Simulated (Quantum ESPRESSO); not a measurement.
# KMgF3, cubic perovskite type, strained in the (001) plane, stepped through biaxial strain in the plane, part 3 of 6

What law, if any, do the results for KMgF3, cubic perovskite type, strained in the (001) plane follow against biaxial strain in the plane?

Quantum ESPRESSO 7.5; plane-wave DFT, PBE, GBRV ultrasoft pseudopotentials.

So far. Step 2 (Variable-cell relaxation of the reference):  The last row is no step: it is a fresh SCF in the final cell with a new plane-wave basis, -0 meV from the row before. Step 3 (Variable-cell relaxation, -4 %):  The last row is no step: it is a fresh SCF in the final cell with a new plane-wave basis, -1 meV from the row before.

## Step 5: Complex bands with pwcond.x, -4 %

Level of this step: complex band structure by pwcond; plane-wave DFT, PBE, GBRV ultrasoft pseudopotentials (Quantum ESPRESSO).

pwcond with ikind = 0 solves for the decaying states at each energy.

Contents of m0.cbs.in:

```
&inputcond
  outdir = './out'
  prefixl = 'm0.scf'
  band_file = 'm0.cbs'
  ikind = 0
  ewind = 4.0
  epsproj = 1e-05
  nz1 = 7
  energy0 = 9.45
  denergy = -0.15
/
3
  0.00000000 0.00000000 1.00000000
  0.50000000 0.00000000 1.00000000
  0.50000000 0.50000000 1.00000000
71
```

On the command line:

```
$ OMP_NUM_THREADS=1 mpirun -n 4 pwcond.x -in m0.cbs.in > m0.cbs.out
```

The log of the run:

```text
[banner, memory and clock lines left out]
Program PWCOND v.7.5 starts

          URL

     ./out/m0.scf.save/

     IMPORTANT: XC functional enforced from input :
     Exchange-correlation= PBE
                           (   1   4   3   4   0   0   0)
     Any further DFT definition will be discarded
     Please, verify this is what you really want

     Reading collected, re-writing distributed wavefunctions

===== INPUT FILE containing the left lead =====

     GEOMETRY:

     lattice parameter (alat)  =       7.3536  a.u.
     the volume                =     426.0657 (a.u.)^3
     the cross section         =      54.0753 (a.u.)^2
     l of the unit cell        =       1.0715 (alat)
     number of atoms/cell      =            5
     number of atomic types    =            3

     crystal axes: (cart. coord. in units of alat)
               a(1) = (  1.0000  0.0000  0.0000 )
               a(2) = (  0.0000  1.0000  0.0000 )
               a(3) = (  0.0000  0.0000  1.0715 )

   Cartesian axes

     site n.     atom                  positions (alat units)
          1        K      tau(  1)=(  0.0000  0.0000  1.0715  )
          2        F      tau(  2)=(  0.5000  0.5000  1.0715  )
          3        Mg     tau(  3)=(  0.5000  0.5000  0.5357  )
          4        F      tau(  4)=(  0.5000  0.0000  0.5357  )
          5        F      tau(  5)=(  0.0000  0.5000  0.5357  )

     nr1s                      =           30
     nr2s                      =           30
     nr3s                      =           32
     nr1sx                     =           30
     nr2sx                     =           30
     nr3sx                     =           32
     nr1                       =           36
     nr2                       =           36
     nr3                       =           36
     nr1x                      =           36
     nr2x                      =           36
     nr3x                      =           36

 _______________________________
  Radii of nonlocal spheres:

     type       ibeta     ang. mom.          radius (alat units)
       K          1         0                    0.2754
       K          2         0                    0.2754
       K          3         1                    0.2754
       K          4         1                    0.2754
       K          5         2                    0.2754
       K          6         2                    0.2754
       F          1         0                    0.1920
       F          2         0                    0.1920
       F          3         1                    0.1920
       F          4         1                    0.1920
       Mg         1         0                    0.2060
       Mg         2         0                    0.2060
       Mg         3         0                    0.2060
       Mg         4         1                    0.2060
       Mg         5         1                    0.2060
       Mg         6         2                    0.2060
       Mg         7         2                    0.2060
----- General information -----

----- Complex band structure calculation -----

     nrx                       =           30
     nry                       =           30
     nz1                       =            7

     energy0               =         9.4E+00
     denergy               =        -1.5E-01
     nenergy               =         71
     ecut2d                =         4.0E+01
     ewind                 =         4.0E+00
     epsproj               =         1.0E-05

     number of k_|| points=    3
                       cryst. coord.
        k(    1) = (   0.0000000   0.0000000), wk =   0.3333333
        k(    2) = (   0.5000000   0.0000000), wk =   0.3333333
        k(    3) = (   0.5000000   0.5000000), wk =   0.3333333
----- Information about left lead -----

     nocros                   =           26
     noins                    =           35
     norb                     =           87
     norbf                    =           87
     nrz                      =           32

      iorb      type   ibeta   ang. mom.   m       position (alat)
        1        1       1        0        1   taunew(   1)=(  0.0000  0.0000  0.0000)
        2        1       2        0        1   taunew(   2)=(  0.0000  0.0000  0.0000)
        3        1       3        1        1   taunew(   3)=(  0.0000  0.0000  0.0000)
        4        1       3        1        2   taunew(   4)=(  0.0000  0.0000  0.0000)
        5        1       3        1        3   taunew(   5)=(  0.0000  0.0000  0.0000)
        6        1       4        1        1   taunew(   6)=(  0.0000  0.0000  0.0000)
        7        1       4        1        2   taunew(   7)=(  0.0000  0.0000  0.0000)
        8        1       4        1        3   taunew(   8)=(  0.0000  0.0000  0.0000)
        9        1       5        2        1   taunew(   9)=(  0.0000  0.0000  0.0000)
       10        1       5        2        2   taunew(  10)=(  0.0000  0.0000  0.0000)
       11        1       5        2        3   taunew(  11)=(  0.0000  0.0000  0.0000)
       12        1       5        2        4   taunew(  12)=(  0.0000  0.0000  0.0000)
       13        1       5        2        5   taunew(  13)=(  0.0000  0.0000  0.0000)
       14        1       6        2        1   taunew(  14)=(  0.0000  0.0000  0.0000)
       15        1       6        2        2   taunew(  15)=(  0.0000  0.0000  0.0000)
       16        1       6        2        3   taunew(  16)=(  0.0000  0.0000  0.0000)
       17        1       6        2        4   taunew(  17)=(  0.0000  0.0000  0.0000)
       18        1       6        2        5   taunew(  18)=(  0.0000  0.0000  0.0000)
       19        2       1        0        1   taunew(  19)=(  0.5000  0.5000  0.0000)
       20        2       2        0        1   taunew(  20)=(  0.5000  0.5000  0.0000)
       21        2       3        1        1   taunew(  21)=(  0.5000  0.5000  0.0000)
       22        2       3        1        2   taunew(  22)=(  0.5000  0.5000  0.0000)
       23        2       3        1        3   taunew(  23)=(  0.5000  0.5000  0.0000)
       24        2       4        1        1   taunew(  24)=(  0.5000  0.5000  0.0000)
       25        2       4        1        2   taunew(  25)=(  0.5000  0.5000  0.0000)
       26        2       4        1        3   taunew(  26)=(  0.5000  0.5000  0.0000)
       27        3       1        0        1   taunew(  27)=(  0.5000  0.5000  0.5357)
       28        3       2        0        1   taunew(  28)=(  0.5000  0.5000  0.5357)
       29        3       3        0        1   taunew(  29)=(  0.5000  0.5000  0.5357)
       30        3       4        1        1   taunew(  30)=(  0.5000  0.5000  0.5357)
       31        3       4        1        2   taunew(  31)=(  0.5000  0.5000  0.5357)
       32        3       4        1        3   taunew(  32)=(  0.5000  0.5000  0.5357)
       33        3       5        1        1   taunew(  33)=(  0.5000  0.5000  0.5357)
       34        3       5        1        2   taunew(  34)=(  0.5000  0.5000  0.5357)
       35        3       5        1        3   taunew(  35)=(  0.5000  0.5000  0.5357)
       36        3       6        2        1   taunew(  36)=(  0.5000  0.5000  0.5357)
       37        3       6        2        2   taunew(  37)=(  0.5000  0.5000  0.5357)
       38        3       6        2        3   taunew(  38)=(  0.5000  0.5000  0.5357)
       39        3       6        2        4   taunew(  39)=(  0.5000  0.5000  0.5357)
       40        3       6        2        5   taunew(  40)=(  0.5000  0.5000  0.5357)
       41        3       7        2        1   taunew(  41)=(  0.5000  0.5000  0.5357)
       42        3       7        2        2   taunew(  42)=(  0.5000  0.5000  0.5357)
       43        3       7        2        3   taunew(  43)=(  0.5000  0.5000  0.5357)
       44        3       7        2        4   taunew(  44)=(  0.5000  0.5000  0.5357)
       45        3       7        2        5   taunew(  45)=(  0.5000  0.5000  0.5357)
       46        2       1        0        1   taunew(  46)=(  0.5000  0.0000  0.5357)
       47        2       2        0        1   taunew(  47)=(  0.5000  0.0000  0.5357)
       48        2       3        1        1   taunew(  48)=(  0.5000  0.0000  0.5357)
       49        2       3        1        2   taunew(  49)=(  0.5000  0.0000  0.5357)
       50        2       3        1        3   taunew(  50)=(  0.5000  0.0000  0.5357)
       51        2       4        1        1   taunew(  51)=(  0.5000  0.0000  0.5357)
       52        2       4        1        2   taunew(  52)=(  0.5000  0.0000  0.5357)
       53        2       4        1        3   taunew(  53)=(  0.5000  0.0000  0.5357)
       54        2       1        0        1   taunew(  54)=(  0.0000  0.5000  0.5357)
       55        2       2        0        1   taunew(  55)=(  0.0000  0.5000  0.5357)
       56        2       3        1        1   taunew(  56)=(  0.0000  0.5000  0.5357)
       57        2       3        1        2   taunew(  57)=(  0.0000  0.5000  0.5357)
       58        2       3        1        3   taunew(  58)=(  0.0000  0.5000  0.5357)
       59        2       4        1        1   taunew(  59)=(  0.0000  0.5000  0.5357)
       60        2       4        1        2   taunew(  60)=(  0.0000  0.5000  0.5357)
       61        2       4        1        3   taunew(  61)=(  0.0000  0.5000  0.5357)
       62        1       1        0        1   taunew(  62)=(  0.0000  0.0000  1.0715)
       63        1       2        0        1   taunew(  63)=(  0.0000  0.0000  1.0715)
       64        1       3        1        1   taunew(  64)=(  0.0000  0.0000  1.0715)
       65        1       3        1        2   taunew(  65)=(  0.0000  0.0000  1.0715)
       66        1       3        1        3   taunew(  66)=(  0.0000  0.0000  1.0715)
       67        1       4        1        1   taunew(  67)=(  0.0000  0.0000  1.0715)
       68        1       4        1        2   taunew(  68)=(  0.0000  0.0000  1.0715)
       69        1       4        1        3   taunew(  69)=(  0.0000  0.0000  1.0715)
       70        1       5        2        1   taunew(  70)=(  0.0000  0.0000  1.0715)
       71        1       5        2        2   taunew(  71)=(  0.0000  0.0000  1.0715)
       72        1       5        2        3   taunew(  72)=(  0.0000  0.0000  1.0715)
       73        1       5        2        4   taunew(  73)=(  0.0000  0.0000  1.0715)
       74        1       5        2        5   taunew(  74)=(  0.0000  0.0000  1.0715)
       75        1       6        2        1   taunew(  75)=(  0.0000  0.0000  1.0715)
       76        1       6        2        2   taunew(  76)=(  0.0000  0.0000  1.0715)
       77        1       6        2        3   taunew(  77)=(  0.0000  0.0000  1.0715)
       78        1       6        2        4   taunew(  78)=(  0.0000  0.0000  1.0715)
       79        1       6        2        5   taunew(  79)=(  0.0000  0.0000  1.0715)
       80        2       1        0        1   taunew(  80)=(  0.5000  0.5000  1.0715)
       81        2       2        0        1   taunew(  81)=(  0.5000  0.5000  1.0715)
       82        2       3        1        1   taunew(  82)=(  0.5000  0.5000  1.0715)
       83        2       3        1        2   taunew(  83)=(  0.5000  0.5000  1.0715)
       84        2       3        1        3   taunew(  84)=(  0.5000  0.5000  1.0715)
       85        2       4        1        1   taunew(  85)=(  0.5000  0.5000  1.0715)
       86        2       4        1        2   taunew(  86)=(  0.5000  0.5000  1.0715)
       87        2       4        1        3   taunew(  87)=(  0.5000  0.5000  1.0715)
 ngper, shell number =          177          27
 ngper, n2d =          177         125
---  E-Ef =    9.4500000  k =    0.0000000   0.0000000
---  ie =          1  ik =          1
 Nchannels of the left tip =            1
 Right moving states:
   k1(2pi/a)   k2(2pi/a)   E-Ef (eV)
   0.4106265  -0.0000000   9.4500000
 Left moving states:
   k1(2pi/a)   k2(2pi/a)   E-Ef (eV)
  -0.4106266  -0.0000000   9.4500000

---  E-Ef =    9.3000000  k =    0.0000000   0.0000000
---  ie =          2  ik =          1
 Nchannels of the left tip =            1
 Right moving states:
   k1(2pi/a)   k2(2pi/a)   E-Ef (eV)
   0.3907897  -0.0000000   9.3000000
 Left moving states:
   k1(2pi/a)   k2(2pi/a)   E-Ef (eV)
  -0.3907899   0.0000000   9.3000000
[... further energies and points left out ...]
---  E-Ef =   -0.9000000  k =    0.5000000   0.5000000
---  ie =         70  ik =          3
 Nchannels of the left tip =            0
 Right moving states:
   k1(2pi/a)   k2(2pi/a)   E-Ef (eV)
 Left moving states:
   k1(2pi/a)   k2(2pi/a)   E-Ef (eV)

---  E-Ef =   -1.0500000  k =    0.5000000   0.5000000
---  ie =         71  ik =          3
 Nchannels of the left tip =            1
 Right moving states:
   k1(2pi/a)   k2(2pi/a)   E-Ef (eV)
   0.4554063  -0.0000000  -1.0500000
 Left moving states:
   k1(2pi/a)   k2(2pi/a)   E-Ef (eV)
  -0.4554061   0.0000000  -1.0500000

Note: The following floating-point exceptions are signalling: IEEE_UNDERFLOW_FLAG
Note: The following floating-point exceptions are signalling: IEEE_UNDERFLOW_FLAG
Note: The following floating-point exceptions are signalling: IEEE_UNDERFLOW_FLAG
Note: The following floating-point exceptions are signalling: IEEE_UNDERFLOW_FLAG
```

Elapsed: 2.5 min, on 4 MPI ranks of Arm Neoverse V1, shared host; peak memory 0.31 GiB; 10 min of CPU time.

K across = (0, 0) in the cell's reciprocal vectors; values within 0.0025 1/Å of each other count once, columns are sorted by size at each energy, a dash where no further value was kept. Im kz of the slowest decaying states against energy, zero at the highest filled level of the SCF mesh:

```csv
energy (eV),decay 1 (Å⁻¹),decay 2 (Å⁻¹),decay 3 (Å⁻¹)
-1.050,0.355,0.594,0.909
-0.450,0.488,0.508,0.939
0.000,0.267,0.528,0.668
0.450,0.378,0.689,0.747
1.050,0.461,0.791,0.807
1.500,0.498,0.833,0.836
1.950,0.522,0.849,0.867
2.550,0.539,0.86,0.895
3.000,0.542,0.862,0.909
3.450,0.539,0.859,0.918
4.050,0.523,0.85,0.912
4.500,0.504,0.838,0.893
4.950,0.478,0.823,0.872
5.550,0.429,0.798,0.839
6.000,0.381,0.774,0.81
6.450,0.316,0.747,0.778
7.050,0.174,0.703,0.73
7.500,0.664,0.688,0.85
7.950,0.617,0.64,0.827
8.550,0.538,0.565,0.792
9.000,0.458,0.495,0.76
```

K across = (1/2, 0) in the cell's reciprocal vectors; values within 0.0025 1/Å of each other count once, columns are sorted by size at each energy, a dash where no further value was kept. Im kz of the slowest decaying states against energy, zero at the highest filled level of the SCF mesh:

```csv
energy (eV),decay 1 (Å⁻¹),decay 2 (Å⁻¹),decay 3 (Å⁻¹)
-1.05,0.019,0.251,1.16
-0.75,0.508,0.522,1.14
-0.30,0.415,0.467,0.718
0.00,0.233,0.572,0.645
0.45,0.522,0.714,0.777
0.75,0.639,0.781,0.826
1.05,0.736,0.835,0.859
1.50,0.861,0.893,0.899
1.80,0.908,0.934,0.941
2.25,0.924,0.978,1.01
2.55,0.93,1.00,1.02
3.00,0.936,1.03,1.12
3.30,0.937,1.04,1.05
3.60,0.937,1.05,1.06
4.05,0.933,1.02,1.05
4.35,0.928,0.991,1.05
4.80,0.919,0.951,1.05
5.10,0.911,0.926,1.05
5.40,0.9,1.05,1.12
5.85,0.86,0.885,1.04
6.15,0.833,0.872,1.04
6.60,0.79,0.849,1.03
6.90,0.76,0.832,1.02
7.35,0.712,0.801,1.01
7.65,0.677,0.778,0.984
7.95,0.64,0.753,0.947
8.40,0.578,0.708,0.876
8.70,0.532,0.673,0.829
9.15,0.45,0.61,0.755
9.45,0.383,0.557,0.703
```

K across = (1/2, 1/2) in the cell's reciprocal vectors; values within 0.0025 1/Å of each other count once, columns are sorted by size at each energy, a dash where no further value was kept. Table of Im kz of the slowest decaying states by energy, zero at the highest filled level of the SCF mesh:

```csv
energy (eV),decay 1 (Å⁻¹),decay 2 (Å⁻¹),decay 3 (Å⁻¹)
-1.05,0.164,0.577,1.20
-0.75,0.065,0.351,0.636
-0.30,0.528,0.704,1.11
0.00,0.164,0.605,0.74
0.45,0.437,0.693,0.785
0.75,0.526,0.738,0.811
1.05,0.59,0.776,0.834
1.50,0.66,0.822,0.864
1.80,0.695,0.847,0.881
2.25,0.736,0.876,0.905
2.55,0.756,0.892,0.918
3.00,0.779,0.909,0.937
3.30,0.79,0.917,0.948
3.60,0.797,0.922,0.959
4.05,0.804,0.926,0.973
4.35,0.805,0.925,0.981
4.80,0.802,0.921,0.992
5.10,0.797,0.916,0.998
5.40,0.79,0.909,1.00
5.85,0.775,0.894,1.01
6.15,0.763,0.882,1.01
6.60,0.74,0.86,1.02
6.90,0.721,0.843,1.02
7.35,0.689,0.812,1.02
7.65,0.664,0.789,1.02
7.95,0.636,0.762,1.01
8.40,0.587,0.716,0.946
8.70,0.548,0.678,0.903
9.15,0.48,0.61,0.835
9.45,0.424,0.553,0.787
```

[end of part 3 of 6]

[Logs are printed without paths, hosts, clocks, repeated set-up lines and the standing remarks that a program may print on its own settings, such as how far it seeks lower states.]

[Hosts, paths, dates, database ids (printed as entryN), source tags and the programs' standing remarks are cut or masked in the printed files.]

[Maps of the electrostatic potential energy from the unnamed code leave out the sawtooth potential of an applied field or a dipole correction, so their vacuum need not be flat; planar profiles and work functions include it.]
